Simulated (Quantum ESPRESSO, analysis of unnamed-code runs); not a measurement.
# Calculated records

**LiF (Fm-3m):H_F (0), modes by finite differences (Quantum ESPRESSO)**

The cell holds 64 atoms: 32 Li, 31 F and 1 H. Its edges and angles: a = 7.824 Å, b = 7.824 Å, c = 7.824 Å, α = 90.0°, β = 90.0°, γ = 90.0°. It derives from LiF. Nearest the centre at fractional (0.250, 0.500, 0.500): H31 at 0.00 Å, Li57 at 1.96 Å, Li12 at 1.96 Å, Li27 at 1.96 Å, Li19 at 1.96 Å, Li28 at 1.96 Å, Li25 at 1.97 Å, F62 at 2.76 Å.

| Item | Value |
| --- | --- |
| method | Quantum ESPRESSO plane-wave DFT, LDA, GBRV 1.5 LDA potentials; relaxation of all atoms of a defect supercell at fixed charge in a uniform background (and 2 further levels or steps) |
| program | Quantum ESPRESSO 7.5 and analysis of the unnamed code runs 0.2.0 |
| settings of one run | cutoff 612.256 eV, 165 bands, valence H: 1.0, F: 7.0, Li: 3.0 e, potential kinds H: us, F: us, Li: us, LDA form PZ81 |
| cost | 43 runs, 7.5 min in all on 4 MPI ranks of Arm Neoverse V1, shared host (the runs of this entry) |
| notes | Limits: harmonic modes at zero temperature, one cell at the zone centre, and LDA’s own bond lengths, which move frequencies by a few per cent; hydrogen in a bridge or a short hydrogen bond is strongly anharmonic, and modes on the outer displaced atoms depend on the cut. |
| atoms displaced | 7 |
| highest modes | 1013 (3 modes), 522, 467 (3 modes), 439 (3 modes) cm⁻¹ |
| highest mode lies on | H31, share 0.99 |

The highest mode lies at 1013 cm⁻¹, with a share of 0.99 on H31. In the relaxed cell the nearest neighbours of H31 are Li19 at 1.96 Å, Li12 at 1.96 Å and Li25 at 1.96 Å.

[Hosts, paths, dates, database ids (printed as entryN), source tags and the programs' standing remarks are cut or masked in the printed files.]
